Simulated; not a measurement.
# Rh(111) with 4 layers of random Rh-Pd, 2x2: scattering by chemical disorder, part 2 of 2

Wanted: resistance against the alloy's length, first Rh(111) with 4 layers of random Rh-Pd, 2x2.

unnamed code; plane-wave DFT, PBE, PAW files; ballistic transport by layer matching (Landauer), zero bias; PAW set soft_1.

So far. Step 3 (With 8 alloy layers): Over the solved energies the transmission per spin lies between 4.13 and 4.23, out of 7 channels of the lead on average (up to 7.2).

## 4. With 12 alloy layers

In 12 layers a share of 0.25 of the sites is given to Pd at random. A fresh draw is used; the growth of the resistance with length is what counts.

System of this step: Rh(111) with 12 layers of random Rh-Pd, 2x2. The cell holds 72 atoms: 60 Rh and 12 Pd. Cell: a = 5.378 Å, b = 5.378 Å, c = 39.523 Å, α = 90.0°, β = 90.0°, γ = 120.0°. It derives from Rh. Regions: lead, 24 atoms (24 Rh); scattering region, 48 atoms (36 Rh and 12 Pd). The structure is stacked along c, and the current runs across the ab planes.

Input file input.yaml:

```yaml
crystal:
  lattice:
    - [5.3783955991, 0.0, 0.0]
    - [-2.6891977995, 4.6578272204, 0.0]
    - [0.0, 0.0, 39.5229745576]
  atoms:
    - { symbol: Rh, position: [0.0, 0.0, 0.0277777778] }
    - { symbol: Rh, position: [0.0, 0.5, 0.0277777778] }
    - { symbol: Rh, position: [0.5, 0.0, 0.0277777778] }
    - { symbol: Rh, position: [0.5, 0.5, 0.0277777778] }
    - { symbol: Rh, position: [0.1666666667, 0.3333333333, 0.0833333333] }
    - { symbol: Rh, position: [0.1666666667, 0.8333333333, 0.0833333333] }
    - { symbol: Rh, position: [0.6666666667, 0.3333333333, 0.0833333333] }
    - { symbol: Rh, position: [0.6666666667, 0.8333333333, 0.0833333333] }
    - { symbol: Rh, position: [0.3333333333, 0.1666666667, 0.1388888889] }
    - { symbol: Rh, position: [0.3333333333, 0.6666666667, 0.1388888889] }
    - { symbol: Rh, position: [0.8333333333, 0.1666666667, 0.1388888889] }
    - { symbol: Rh, position: [0.8333333333, 0.6666666667, 0.1388888889] }
    - { symbol: Rh, position: [0.0, 0.0, 0.1944444444] }
    - { symbol: Rh, position: [0.0, 0.5, 0.1944444444] }
    - { symbol: Rh, position: [0.5, 0.0, 0.1944444444] }
    - { symbol: Rh, position: [0.5, 0.5, 0.1944444444] }
    - { symbol: Rh, position: [0.1666666667, 0.3333333333, 0.25] }
    - { symbol: Rh, position: [0.1666666667, 0.8333333333, 0.25] }
    - { symbol: Pd, position: [0.6666666667, 0.3333333333, 0.25] }
    - { symbol: Rh, position: [0.6666666667, 0.8333333333, 0.25] }
    - { symbol: Pd, position: [0.3333333333, 0.1666666667, 0.3055555556] }
    - { symbol: Pd, position: [0.3333333333, 0.6666666667, 0.3055555556] }
    - { symbol: Rh, position: [0.8333333333, 0.1666666667, 0.3055555556] }
    - { symbol: Rh, position: [0.8333333333, 0.6666666667, 0.3055555556] }
    - { symbol: Rh, position: [0.0, 0.0, 0.3611111111] }
    - { symbol: Pd, position: [0.0, 0.5, 0.3611111111] }
    - { symbol: Rh, position: [0.5, 0.0, 0.3611111111] }
    - { symbol: Rh, position: [0.5, 0.5, 0.3611111111] }
    - { symbol: Pd, position: [0.1666666667, 0.3333333333, 0.4166666667] }
    - { symbol: Rh, position: [0.1666666667, 0.8333333333, 0.4166666667] }
    - { symbol: Pd, position: [0.6666666667, 0.3333333333, 0.4166666667] }
    - { symbol: Rh, position: [0.6666666667, 0.8333333333, 0.4166666667] }
    - { symbol: Rh, position: [0.3333333333, 0.1666666667, 0.4722222222] }
    - { symbol: Rh, position: [0.3333333333, 0.6666666667, 0.4722222222] }
    - { symbol: Pd, position: [0.8333333333, 0.1666666667, 0.4722222222] }
    - { symbol: Rh, position: [0.8333333333, 0.6666666667, 0.4722222222] }
    - { symbol: Rh, position: [0.0, 0.0, 0.5277777778] }
    - { symbol: Rh, position: [0.0, 0.5, 0.5277777778] }
    - { symbol: Rh, position: [0.5, 0.0, 0.5277777778] }
    - { symbol: Rh, position: [0.5, 0.5, 0.5277777778] }
    - { symbol: Rh, position: [0.1666666667, 0.3333333333, 0.5833333333] }
    - { symbol: Rh, position: [0.1666666667, 0.8333333333, 0.5833333333] }
    - { symbol: Rh, position: [0.6666666667, 0.3333333333, 0.5833333333] }
    - { symbol: Rh, position: [0.6666666667, 0.8333333333, 0.5833333333] }
    - { symbol: Pd, position: [0.3333333333, 0.1666666667, 0.6388888889] }
    - { symbol: Rh, position: [0.3333333333, 0.6666666667, 0.6388888889] }
    - { symbol: Pd, position: [0.8333333333, 0.1666666667, 0.6388888889] }
    - { symbol: Rh, position: [0.8333333333, 0.6666666667, 0.6388888889] }
    - { symbol: Rh, position: [0.0, 0.0, 0.6944444444] }
    - { symbol: Pd, position: [0.0, 0.5, 0.6944444444] }
    - { symbol: Rh, position: [0.5, 0.0, 0.6944444444] }
    - { symbol: Pd, position: [0.5, 0.5, 0.6944444444] }
    - { symbol: Rh, position: [0.1666666667, 0.3333333333, 0.75] }
    - { symbol: Rh, position: [0.1666666667, 0.8333333333, 0.75] }
    - { symbol: Rh, position: [0.6666666667, 0.3333333333, 0.75] }
    - { symbol: Pd, position: [0.6666666667, 0.8333333333, 0.75] }
    - { symbol: Rh, position: [0.3333333333, 0.1666666667, 0.8055555556] }
    - { symbol: Rh, position: [0.3333333333, 0.6666666667, 0.8055555556] }
    - { symbol: Rh, position: [0.8333333333, 0.1666666667, 0.8055555556] }
    - { symbol: Rh, position: [0.8333333333, 0.6666666667, 0.8055555556] }
    - { symbol: Rh, position: [0.0, 0.0, 0.8611111111] }
    - { symbol: Rh, position: [0.0, 0.5, 0.8611111111] }
    - { symbol: Rh, position: [0.5, 0.0, 0.8611111111] }
    - { symbol: Rh, position: [0.5, 0.5, 0.8611111111] }
    - { symbol: Rh, position: [0.1666666667, 0.3333333333, 0.9166666667] }
    - { symbol: Rh, position: [0.1666666667, 0.8333333333, 0.9166666667] }
    - { symbol: Rh, position: [0.6666666667, 0.3333333333, 0.9166666667] }
    - { symbol: Rh, position: [0.6666666667, 0.8333333333, 0.9166666667] }
    - { symbol: Rh, position: [0.3333333333, 0.1666666667, 0.9722222222] }
    - { symbol: Rh, position: [0.3333333333, 0.6666666667, 0.9722222222] }
    - { symbol: Rh, position: [0.8333333333, 0.1666666667, 0.9722222222] }
    - { symbol: Rh, position: [0.8333333333, 0.6666666667, 0.9722222222] }
kpoints:
  mp_grid: { grid: [5, 5, 1] }
hamiltonian:
  xc: pbe
  pseudopotentials: { kind: paw, paw: { folder: soft_1 } }
scf:
  occupations: { method: fermi_dirac, width: 0.1 }
output:
  transmission:
    leads: [[0, 4]]
    kmesh: [10, 10]
    e_range: [-0.05, 0.05]
    de: 0.05
  write_potential: true
  write_density: true
  volumetric_format: npy
```

Launch:

```
dft run input.yaml --threads 4 --pin off --max-ram 15360MiB --backend cpu --events-out ev --progress --plain --runs-dir out
```

Numbers of over 12 decimals in the logs are rounded to 6 here.

What it wrote:

```text
[...]
Crystal: 72 atoms, lattice volume = 990.115 Å³
Basis set: ecut = 420 eV, 19231 PW (Γ)
Bands: 742, of which v1, the nominal top of the filled ones, is band 618 counted from 1 (617 counted from 0)
Symmetry: 1 space group operations
[...]
k-points: 13 of 25 (time reversal used)
[...]
SCF iter   1: F=—  HF=-467923.651146 eV  |F-HF|=—  |Δ(HF+E_count)|=         —  Δρ=2.08e-1  dr2=7.42e3  ethr=3.10e-3  ⟨swp⟩=5.0  Hψ=28650  notcnv=0  defer=122
[...]
SCF iter  12: F=-467849.186963 eV  HF=-467849.186963 eV  |F-HF|=5.42e-8  |Δ(HF+E_count)|=   7.86e-9  Δρ=4.53e-7  dr2=5.51e-8  ethr=8.09e-12  ⟨swp⟩=8.5  Hψ=24888  notcnv=0
SCF 1 converged in 12 iterations: F = -467849.186963 eV  dr2 = 5.51e-8
[...]
transmission: 366 of 3640 steps passed
transmission: 728 of 3640 steps passed
[...]
transmission: 3640 of 3640 steps passed
SCF converged after 12 iterations
Free energy (F): -467849.186963 eV
[...]
Internal energy: -467845.736438 eV  (E = F + TS)
E sigma→0 (E₀):  -467847.461701 eV
Entropy (-TS):   -3.450525 eV (-47.924 meV/atom)
Fermi energy:    22.305478 eV
[...]
--- Band table (eV; the first three rows and the last of 13) ---
  k-point 0: bands = [... 614 lower, 22.7815, 22.7853, 22.8042, 22.8135, 22.8193, 22.8270, 22.8316, 22.8397, ... 120 higher]
  k-point 1: bands = [... 614 lower, 22.4831, 22.4924, 22.5023, 22.5056, 22.5105, 22.5214, 22.5276, 22.5367, ... 120 higher]
  k-point 2: bands = [... 614 lower, 21.8308, 21.8851, 21.9444, 21.9964, 22.0098, 22.0430, 22.0552, 22.0603, ... 120 higher]
  k-point 12: bands = [... 614 lower, 22.2429, 22.2488, 22.2623, 22.2783, 22.2947, 22.3092, 22.3157, 22.3296, ... 120 higher]
--- Transmission ---
  basis      : 211 plane waves across, 70 finite elements along
  points     : 52, standing for a mesh of 10 x 10
[...]
channels       : 7.200000e0 a spin
[...]
junction   : crystal 0 to crystal 0, 0.70 to 38.03 Å
    transmission   : 3.619084e0 a spin
[...]
```

It took 25 min on 4 threads of Arm Neoverse V1, shared host; peak memory 7.5 GiB.

Numbers from this step:

- free energy: -467849.1870 eV
- energy at zero smearing: -467847.4617 eV
- Fermi energy: 22.31 eV
- transmission per spin nearest the Fermi level: 3.619
- step of the lead's potential: 3.2 meV

Per spin. The transmission, zone mean by energy, zero at the Fermi level:

```
energy (eV)  transmission, zone mean
    -0.0500                     3.61
     0.0000                     3.62
     0.0500                     3.60
```

Over the solved energies the transmission per spin lies between 3.60 and 3.62, out of 7 channels of the lead on average (up to 7.2).

## 5. The fit

This step: plane-wave DFT, PBE, PAW files; ballistic transport by layer matching (Landauer), zero bias; residual resistivity from the slope of the area resistance, atoms on the host's lattice; PAW set soft_1.

This step gave:

| Quantity | Value |
| --- | --- |
| resistivity | 16.76 µΩ cm |
| intercept | 9.53e-4 fΩ m² |
| scatter about the fit | 0.01138 fΩ m² |

Resistance, by row:

```
run  length (Å)      T  channels N  RA (fΩ m²)
 n4       8.783  5.371           7      0.1401
 n8       17.57  4.181           7      0.3114
n12       26.35  3.607           7      0.4345
```

Table of area resistance by length of the alloy:

```
length of the alloy (Å)  area resistance (fΩ m²)
                   8.78                    0.140
                  17.57                    0.311
                  26.35                    0.434
```

The area resistance goes from 0.14 to 0.43 fΩ m² between 8.8 and 26.3 Å, a slope of 17 µΩ cm.

By hand from the end points: (0.4345 − 0.1401) fΩ m² / (26.35 − 8.78) Å = 17 µΩ cm, since 1 fΩ m² per Å is 1000 µΩ cm.

## 6. Results

```
resistivity from the slope  : 16.8 µΩ cm
area resistance over 8.78 Å : 0.140 fΩ m²
area resistance over 17.6 Å : 0.311 fΩ m²
area resistance over 26.3 Å : 0.434 fΩ m²
```

What this shows: The slope gives 17 µΩ cm. The points scatter by 0.011 fΩ m² about the line, with one random draw a length in a 2x2 cell, so the slope is a rough value. Read with a model of isotropic scattering on a spherical Fermi surface and the lead's 2.2×10¹⁵ S/m², this slope means a mean free path near 21 Å; over these lengths the model's slope is within 3 % of its bulk resistivity. The atoms sit on the host's lattice, so scattering by size misfit is left out.

[Logs are printed without paths, hosts, clocks, repeated set-up lines and the standing remarks that a program may print on its own settings, such as how far it seeks lower states.]

[Hosts, paths, dates, database ids (printed as entryN), source tags and the programs' standing remarks are cut or masked in the printed files.]
